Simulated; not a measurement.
## Cd on Al(100), quarter in the top layer, both faces: core shifts and d bands

Aim: core-level shifts, shell centres and work function of Cd on Al(100), quarter in the top layer, both faces. Spin–orbit coupling is left out of the bands throughout.

Method: DFT, PBE, plane-wave PAW, default files, scalar-relativistic.

**1. Starting point**

The cell holds 5 atoms: 5 Al. Cell: a = 2.857 Å, b = 2.857 Å, c = 22.080 Å, α = 90.0°, β = 90.0°, γ = 90.0°. It derives from Al. Vacuum lies along c.

**2. The clean face**

The clean face is the reference for what the added atoms change.

File input.yaml:

```yaml
crystal:
  lattice:
    - [2.856711396, 0.0, 0.0]
    - [0.0, 2.856711396, 0.0]
    - [0.0, 0.0, 22.08]
  atoms:
    - { symbol: Al, position: [0.0, 0.0, 0.682971014] }
    - { symbol: Al, position: [0.5, 0.5, 0.591485507] }
    - { symbol: Al, position: [0.0, 0.0, 0.5] }
    - { symbol: Al, position: [0.5, 0.5, 0.408514493] }
    - { symbol: Al, position: [0.0, 0.0, 0.317028986] }
kpoints:
  mp_grid: { grid: [14, 14, 1] }
scf:
  occupations: { method: fermi_dirac, width: 0.05 }
  n_extra_bands: 12
hamiltonian:
  xc: pbe
  pseudopotentials: { kind: paw }
output:
  forces: true
  write_potential: true
  volumetric_format: []
  efg: { contact_densities: true }
  dos:
    projected: true
    de: 0.05
    e_range: [-30, 12]
    method: { smearing: { sigma: 0.1, scheme: gaussian } }
relax:
  f_tol: 0.03
  max_steps: 50
  constraints: [{ sites: [2] }]
```

Launch:

```bash
> dft run input.yaml --threads 4 --pin off --max-ram 12288MiB --backend cpu --events-out ev --progress --plain --runs-dir out
```

Numbers of over 12 decimals in the logs are rounded to 6 here.

Log:

```text
scf.n_extra_bands = 12 over 8 filled bands (N_el = 15.0): the run solves 20 bands
Engine: dft, aarch64-unknown-linux-gnu
Pseudopotentials: kind: paw
Pseudopotential: Al, paw, valence charge 3, recommended cutoff 420 eV (normal), Al.paw
Functional definition: PBE
  parameter kappa = 0.804
  parameter beta = 0.066725
  exchange = pbe_x(kappa = kappa, mu = beta*pi^2/3)
  correlation = pbe_c(beta = beta)
Crystal: 5 atoms, lattice volume = 180.190 Å³
Basis set: ecut = 420 eV, 3525 PW (Γ), exchange–correlation on 40×40×300 points (8 copies of the dense FFT grid, shifted against one another)
Bands: 20, of which v1, the nominal top of the filled ones, is band 8 counted from 1 (7 counted from 0)
Symmetry: 16 space group operations
Space group: P4/mmm (ITA 123), of the structure as read, at distance tolerance 5.6e-5 Å
k-points: 36 of 196
Non-local potential: Al, projectors of the file, l = 0: 2, l = 1: 2, l = 2: 1
PAW form: soft (Blöchl's): semilocal exchange-correlation on the pseudo side does not see the compensation charge
PAW one-centre angular grid: Al, 110 points (default); XC on 64 Gauss nodes
Initial density: superposition of atomic densities (neutral atoms: chi_scale 0, normalization atom), corrected by the library's trained network
Initial wavefunctions: pseudopotential atomic-orbital guess
Functional: x = pbe(κ = 0.804, μ = 0.219515), c = pbe(β = 0.066725)
SCF iter   1: F=—  HF=-2686.563488 eV  |F-HF|=—  |Δ(HF+E_count)|=         —  Δρ=1.03e-3  dr2=5.79e-3  ethr=1.77e-3  ⟨swp⟩=8.9  Hψ=5466  notcnv=0  defer=47
preconditioner: auto → LDOS  [metal: Δε(μ)=0.010 eV  Ē_g=8.665 eV  σ=0.050 eV  W_gap=0.05  n_scr=12 (ndim 8)  ℏωp=10.7 eV  f_vac=0.419  D(μ)=3.04/eV (n_scr^D=12)  β→1.0]
SCF iter   2: F=—  HF=-2686.563301 eV  |F-HF|=—  |Δ(HF+E_count)|=   1.87e-4  Δρ=4.10e-4  dr2=6.59e-4  ethr=3.86e-5  ⟨swp⟩=2.9  Hψ=1525  notcnv=0  defer=137
SCF iter   3: F=—  HF=-2686.563413 eV  |F-HF|=—  |Δ(HF+E_count)|=   1.12e-4  Δρ=1.15e-4  dr2=1.42e-4  ethr=4.40e-6  ⟨swp⟩=2.4  Hψ=917  notcnv=0  defer=137
iter 4 did not close the SCF: its close was put off for the readings that it lacked (scf_convergence_deferred on its scf_iter line)
SCF iter   4: F=-2686.563412 eV  HF=-2686.563408 eV  |F-HF|=3.49e-6  |Δ(HF+E_count)|=   4.79e-6  Δρ=3.15e-5  dr2=3.96e-6  ethr=9.45e-7  ⟨swp⟩=2.2  Hψ=780  notcnv=0  defer=136
iter 5 did not close the SCF: its close was put off for the readings that it lacked (scf_convergence_deferred on its scf_iter line)
SCF iter   5: F=-2686.563413 eV  HF=-2686.563413 eV  |F-HF|=3.03e-7  |Δ(HF+E_count)|=   4.89e-6  Δρ=6.45e-6  dr2=1.27e-7  ethr=2.64e-8  ⟨swp⟩=2.4  Hψ=986  notcnv=0  defer=136
SCF iter   6: F=-2686.563413 eV  HF=-2686.563413 eV  |F-HF|=2.59e-9  |Δ(HF+E_count)|=   3.27e-7  Δρ=1.51e-6  dr2=1.43e-8  ethr=8.45e-10  ⟨swp⟩=13.0  Hψ=5134  notcnv=0
SCF 1 converged in 6 iterations: F = -2686.563413 eV  dr2 = 1.43e-8
  greatest PAW one-centre occupation: 0.476 electrons in one spin orbital (limit 2), on the Al atom at site 4 (counted from 0), in its partial waves of l = 0
relax step   1: F+E_penalty+E_count = -2686.56341341 eV  Δ(F+E_penalty+E_count) = +0.000e0 eV  max|allowed force component| = 7.737e-2 eV/Å  Δτ_max = 0.0000 Å  (6 SCF iters, dr2 threshold 2.25e-5 eV, accepted)
Initial density: handed on by an earlier stage of this run
Initial wavefunctions: those handed on with the density
iter 1 solved again at ethr=5.94e-4 eV; its pass at ethr=3.10e-3 eV (dr2=8.91e-2 eV) is discarded
SCF iter   1: F=—  HF=-2686.574397 eV  |F-HF|=—  |Δ(HF+E_count)|=         —  Δρ=1.58e-3  dr2=8.64e-2  ethr=5.94e-4  ⟨swp⟩=1.4  Hψ=3371  notcnv=0  defer=166
preconditioner: auto → LDOS  [metal: Δε(μ)=0.014 eV  Ē_g=8.561 eV  σ=0.050 eV  W_gap=0.07  n_scr=12 (ndim 8)  ℏωp=10.7 eV  f_vac=0.410  D(μ)=3.09/eV (n_scr^D=12)  β→1.0]
SCF iter   2: F=—  HF=-2686.568917 eV  |F-HF|=—  |Δ(HF+E_count)|=   5.48e-3  Δρ=5.19e-4  dr2=4.06e-3  ethr=5.76e-4  ⟨swp⟩=1.5  Hψ=591  notcnv=0  defer=167
SCF iter   3: F=—  HF=-2686.568468 eV  |F-HF|=—  |Δ(HF+E_count)|=   4.49e-4  Δρ=2.32e-4  dr2=3.91e-4  ethr=2.70e-5  ⟨swp⟩=2.1  Hψ=959  notcnv=0  defer=167
SCF iter   4: F=—  HF=-2686.568425 eV  |F-HF|=—  |Δ(HF+E_count)|=   4.32e-5  Δρ=3.03e-5  dr2=3.46e-6  ethr=2.60e-6  ⟨swp⟩=1.9  Hψ=647  notcnv=0  defer=167
SCF iter   5: F=—  HF=-2686.568792 eV  |F-HF|=—  |Δ(HF+E_count)|=   3.67e-4  Δρ=9.76e-6  dr2=6.11e-7  ethr=2.30e-8  ⟨swp⟩=2.1  Hψ=958  notcnv=0  defer=167
SCF iter   6: F=-2686.568791 eV  HF=-2686.568791 eV  |F-HF|=4.38e-9  |Δ(HF+E_count)|=   7.94e-8  Δρ=1.52e-6  dr2=1.47e-8  ethr=6.67e-10  ⟨swp⟩=12.6  Hψ=4798  notcnv=0
SCF 2 converged in 6 iterations: F = -2686.568791 eV  dr2 = 1.47e-8
  greatest PAW one-centre occupation: 0.477 electrons in one spin orbital (limit 2), on the Al atom at site 4 (counted from 0), in its partial waves of l = 0
relax step   2: F+E_penalty+E_count = -2686.56879148 eV  Δ(F+E_penalty+E_count) = -5.378e-3 eV  max|allowed force component| = 3.820e-2 eV/Å  Δτ_max = 0.0635 Å  (6 SCF iters, accepted)
SCF iter   1: F=—  HF=-2686.571178 eV  |F-HF|=—  |Δ(HF+E_count)|=         —  Δρ=9.11e-4  dr2=3.16e-2  ethr=1.84e-3  ⟨swp⟩=3.0  Hψ=1819  notcnv=0  defer=166
preconditioner: auto → LDOS  [metal: Δε(μ)=0.010 eV  Ē_g=8.541 eV  σ=0.050 eV  W_gap=0.05  n_scr=12 (ndim 8)  ℏωp=10.7 eV  f_vac=0.409  D(μ)=2.81/eV (n_scr^D=10)  β→1.0]
SCF iter   2: F=—  HF=-2686.569239 eV  |F-HF|=—  |Δ(HF+E_count)|=   1.94e-3  Δρ=2.30e-4  dr2=7.24e-4  ethr=2.11e-4  ⟨swp⟩=1.9  Hψ=1099  notcnv=0  defer=164
SCF iter   3: F=—  HF=-2686.569112 eV  |F-HF|=—  |Δ(HF+E_count)|=   1.27e-4  Δρ=3.48e-5  dr2=2.18e-5  ethr=4.83e-6  ⟨swp⟩=2.0  Hψ=889  notcnv=0  defer=164
SCF iter   4: F=—  HF=-2686.569463 eV  |F-HF|=—  |Δ(HF+E_count)|=   3.51e-4  Δρ=5.56e-6  dr2=1.10e-7  ethr=1.45e-7  ⟨swp⟩=1.8  Hψ=716  notcnv=0  defer=164
SCF iter   5: F=-2686.569463 eV  HF=-2686.569463 eV  |F-HF|=9.68e-10  |Δ(HF+E_count)|=   1.54e-7  Δρ=1.38e-6  dr2=9.66e-9  ethr=6.67e-10  ⟨swp⟩=14.1  Hψ=4833  notcnv=0
SCF 3 converged in 5 iterations: F = -2686.569463 eV  dr2 = 9.66e-9
relax step   3: F+E_penalty+E_count = -2686.56946328 eV  Δ(F+E_penalty+E_count) = -6.718e-4 eV  max|allowed force component| = 1.302e-2 eV/Å  Δτ_max = 0.0285 Å  (5 SCF iters, accepted)
NSCF: frozen V_eff on 36 k-points
the band table was solved once a step of the walk had ended and its energy, with any forces and stress, was formed, with the checks that follow a solve (5700 applications of the Hamiltonian). They found nothing against the state; the energy, forces and stress were not computed again (output.eigenvalues in the input reference)
WARN: The output density's exchange-correlation potential varies sharply where the density is thin. Do not read a vacuum level from v_tot or v_xc, or from such a field of the output density. On a cell that repeats whose density bears no net charge and no dipole along the vacuum's axis use v_es (v_loc + v_h of the components); under efield.dipole_correction with no amplitude use v_es + v_field, which holds any externa [...]
SCF converged after 5 iterations
Free energy (F): -2686.569463 eV
Harris-Foulkes:  -2686.569463 eV  (|F-HF|=9.68e-10)
Internal energy: -2686.546191 eV  (E = F + TS)
E sigma→0 (E₀):  -2686.557827 eV
Entropy (-TS):   -0.023272 eV (-4.654 meV/atom)
Fermi energy:    1.370545 eV
--- Per-component energies (eV) ---
  E_band       = -40.612117
  E_kinetic    = 107.625191
  E_local      = -2547.694720  (includes V_loc(G=0)·N_el)
  E_nonlocal   = 52.221909
  E_hartree    = 1252.770181
  E_xc         = -195.277095
  E_vxc        = -140.225252  (∫ρ·V_xc dr)
  E_paw        = -2336.387988  (= ΣΔE_a)
  E_vpaw       = -18.077050  (= ΣTr[D̂ρ^β])
  E_aug_tail   = -0.000011  (compensation charges beyond the density's cutoff)
  E_ewald      = 980.196341
  E_smearing   = -0.023272  (= −TS)
  E_closure    = -0.000000  (closes the sum)
  Σ components = -2686.569463   (vs F -2686.569463, Δ=0.00e0)
--- Forces (eV/Å), atoms counted from 1 ---
  atom   1  Al     0.00000000     0.00000000     0.00052430
  atom   2  Al     0.00000000     0.00000000    -0.01301677
  atom   3  Al    -0.00000000    -0.00000000     0.00000000
  atom   4  Al     0.00000000     0.00000000     0.01301677
  atom   5  Al     0.00000000     0.00000000    -0.00052430
  max |Σ_I F_I| component: 2.06e-18 eV/Å
--- PAW observables at the nuclei: V_zz in 10²¹ V/m², potentials from the cell's mean, atoms counted from 1 ---
  atom   1  Al V_zz =    +1.164138   η = 0.0000   by run symmetry: allowed
            electrostatic potential = -1221.898331 V   contact ρ = 10089.872515 e/Å³
  atom   2  Al V_zz =    -0.036754   η = 0.0000   by run symmetry: allowed
            electrostatic potential = -1221.848374 V   contact ρ = 10086.970609 e/Å³
  atom   3  Al V_zz =    -0.076128   η = 0.0000   by run symmetry: allowed
            electrostatic potential = -1221.807826 V   contact ρ = 10087.299673 e/Å³
  atom   4  Al V_zz =    -0.036754   η = 0.0000   by run symmetry: allowed
            electrostatic potential = -1221.848374 V   contact ρ = 10086.970609 e/Å³
  atom   5  Al V_zz =    +1.164138   η = 0.0000   by run symmetry: allowed
            electrostatic potential = -1221.898331 V   contact ρ = 10089.872515 e/Å³
--- Band table (eV; the first three rows and the last of 36) ---
  k-point 0: bands = [... 4 lower, -2.6704, -0.8007, 2.1851, 4.3444, 5.2462, 6.5172, 6.7208, 7.0635, ... 8 higher]
  k-point 1: bands = [... 4 lower, -2.5805, -0.7149, 2.2703, 4.4301, 5.3254, 5.3916, 6.1701, 6.6239, ... 8 higher]
  k-point 2: bands = [... 4 lower, -2.3115, -0.4578, 2.5058, 3.4233, 4.1644, 4.7445, 5.5444, 5.6177, ... 8 higher]
  k-point 35: bands = [... 4 lower, 0.1935, 0.2817, 0.9260, 1.0509, 1.0509, 1.3380, 2.4161, 2.6882, ... 8 higher]
--- Relaxed structure (3 steps of the walk, 3 accepted, 0 SCFs on fresh bases) ---
  F+E_penalty+E_count = -2686.56946328 eV   max|allowed force component| = 1.302e-2 eV/Å
  atoms:
    - { symbol: Al, position: [0, 0, 0.687137] }
    - { symbol: Al, position: [0.500000, 0.500000, 0.594008] }
    - { symbol: Al, position: [0.0, 0.0, 0.500000] }
    - { symbol: Al, position: [0.500000, 0.500000, 0.405992] }
    - { symbol: Al, position: [0, 0, 0.312863] }
```

The job ended after 4.2 s (4 threads of Arm Neoverse V2, shared host; peak memory 0.48 GiB; 15 s of CPU time).

The steps of the relaxation:

```csv
step,energy less that of the first step (eV),largest force component (eV/Å)
1,0.0000,0.0774
2,-0.0054,0.0382
3,-0.0060,0.0130
```

The run keeps the 16 symmetry operations that it works with, so distortions that break them were not tested.

The atoms that moved most (Å):

```csv
atom,dx,dy,dz,length
Al5,0.000,0.000,-0.092,0.092
Al1,0.000,0.000,0.092,0.092
Al4,0.000,0.000,-0.056,0.056
Al2,0.000,0.000,0.056,0.056
```

Final coordinates:

```xyz
5
Lattice="2.8567 0.0000 0.0000 0.0000 2.8567 0.0000 0.0000 0.0000 22.0800" Properties=species:S:1:pos:R:3
Al    0.0000    0.0000   15.1720
Al    1.4284    1.4284   13.1157
Al    0.0000    0.0000   11.0400
Al    1.4284    1.4284    8.9643
Al    0.0000    0.0000    6.9080
```

Numbers from this step:

```
free energy                                    : -2686.5695 eV
energy at zero smearing                        : -2686.5578 eV
smearing term TS                               : 0.02327 eV
Fermi energy                                   : 1.371 eV
symmetry operations                            : 16
zero of energy                                 : Fermi level
share of occupied states in no projected shell : 0.0147 of the occupied states in the window
DOS at the Fermi level                         : 2.991 states/eV/cell
work function, upper face                      : 4.291 eV
work function, lower face                      : 4.291 eV
```

The DOS has structure finer than the step of the table below, so its rows give means over 0.5 eV, whole bins alone (the curve runs from -12.4 to 4.83 eV). Peaks (eV: height): total -1.77: 3.70, 1.23: 3.27, 1.73: 3.25, 2.42: 3.60, 3.42: 3.26, 3.83: 3.42, 4.12: 4.27; Al 3p -1.77: 2.60, 1.23: 2.47, 1.73: 2.16, 2.52: 2.28, 3.02: 2.17, 3.83: 2.12, 4.12: 2.58; Al 3s -6.08: 0.916, -3.88: 0.918, -3.17: 0.948, -2.58: 0.910, -1.77: 1.03, 0.82: 1.04, 2.42: 0.993.

The DOS by E, zero at the Fermi level; means over each step; values in states/eV/cell:

```csv
E (eV),total,Al 3p,Al 3s
-11.5,0,0,0
-11.0,0.00645,0.00105,0.00539
-10.5,0.279,0.0806,0.198
-10.0,0.397,0.183,0.214
-9.5,0.652,0.337,0.314
-9.0,0.777,0.456,0.319
-8.5,0.736,0.455,0.279
-8.0,1.00,0.619,0.380
-7.5,1.16,0.741,0.416
-7.0,1.02,0.664,0.347
-6.5,1.02,0.648,0.365
-6.0,1.73,1.12,0.600
-5.5,1.18,0.768,0.407
-5.0,1.68,1.07,0.594
-4.5,1.18,0.786,0.387
-4.0,1.92,1.18,0.718
-3.5,1.67,1.06,0.585
-3.0,1.85,1.23,0.600
-2.5,2.05,1.34,0.680
-2.0,2.27,1.61,0.615
-1.5,1.80,1.32,0.443
-1.0,2.38,1.64,0.668
-0.5,2.16,1.49,0.588
0.0,2.20,1.62,0.491
0.5,1.90,1.26,0.546
1.0,2.94,1.95,0.785
1.5,2.29,1.52,0.597
2.0,2.36,1.61,0.538
2.5,2.94,1.86,0.773
3.0,2.51,1.67,0.531
3.5,2.80,1.76,0.584
4.0,3.52,2.09,0.641
4.5,3.27,1.87,0.522
```

From the Fermi level. Table of planar mean, electrostatic potential by z:

z (Å), planar mean, electrostatic potential (eV) and a bar from the least value:
```
      0.0       4.29 ##############################
      0.5       4.29 ##############################
      1.0       4.29 ##############################
      1.5       4.29 ##############################
      2.0       4.29 ##############################
      2.5       4.29 ##############################
      3.0       4.29 ##############################
      3.5       4.28 ##############################
      4.0       4.26 ##############################
      4.5       4.18 ##############################
      5.0       3.89 #############################
      5.5       2.87 ##########################
      6.0      -0.36 #################
      6.5      -5.18 ###
      7.0      -5.85 #
      7.5      -4.52 #####
      8.0      -1.98 ############
      8.5      -5.30 ##
      9.0      -6.06 
      9.5      -4.92 ###
     10.0      -1.70 #############
     10.5      -4.89 ###
     11.0      -6.09 
     11.5      -5.36 ##
     12.0      -1.91 ############
     12.5      -4.39 #####
     13.0      -6.04 
     13.5      -5.61 #
     14.0      -2.28 ###########
     14.5      -3.87 ######
     15.0      -5.83 #
     15.5      -5.45 ##
     16.0      -1.25 ##############
     16.5       2.58 #########################
     17.0       3.79 #############################
     17.5       4.16 ##############################
     18.0       4.25 ##############################
     18.5       4.28 ##############################
     19.0       4.29 ##############################
     19.5       4.29 ##############################
     20.0       4.29 ##############################
     20.5       4.29 ##############################
     21.0       4.29 ##############################
     21.5       4.29 ##############################
```

Recipe: projected DOS times atomic cross section and asymmetry factor (linear light, 0° from the polarisation), occupied states only, Fermi edge at 300 K, a Lorentzian width of 0.05 eV growing by 0.03 eV per eV of binding energy, and a resolution of 0.2 eV. Each atom is damped by exp[−depth/(λ cos θ)], θ = 0° from the normal, λ from the universal curve. Curves are cut 10 eV under the photon energy, above any shell that the free atom's threshold puts out of reach, or at the lower edge of the window: 11.2 eV at 21.2 eV, 12.4 eV at 60 eV, 12.4 eV at 1486.7 eV and 12.4 eV at 8047.8 eV. Matrix elements of the solid and inelastic losses aren't modelled, nor non-dipole terms, which matter above 3 keV.

How the area divides among the shells (%):

```csv
shell,21.2 eV,60 eV,1486.7 eV,8047.8 eV
Al 3s,81.8,45.6,87.4,98.1
Al 3p,18.2,54.4,12.6,1.9
```

At the Fermi level the DOS is 2.99 states/eV a cell, and on the broadened curves Al 3p holds 69 % of the total there.

(Continued in part 2 of 4.)

[Logs are printed without paths, hosts, clocks, repeated set-up lines and the standing remarks that a program may print on its own settings, such as how far it seeks lower states.]

[Hosts, paths, dates, database ids (printed as entryN), source tags and the programs' standing remarks are cut or masked in the printed files.]

[Maps of the electrostatic potential energy from the program leave out the sawtooth potential of an applied field or a dipole correction, so their vacuum need not be flat; work functions include it.]
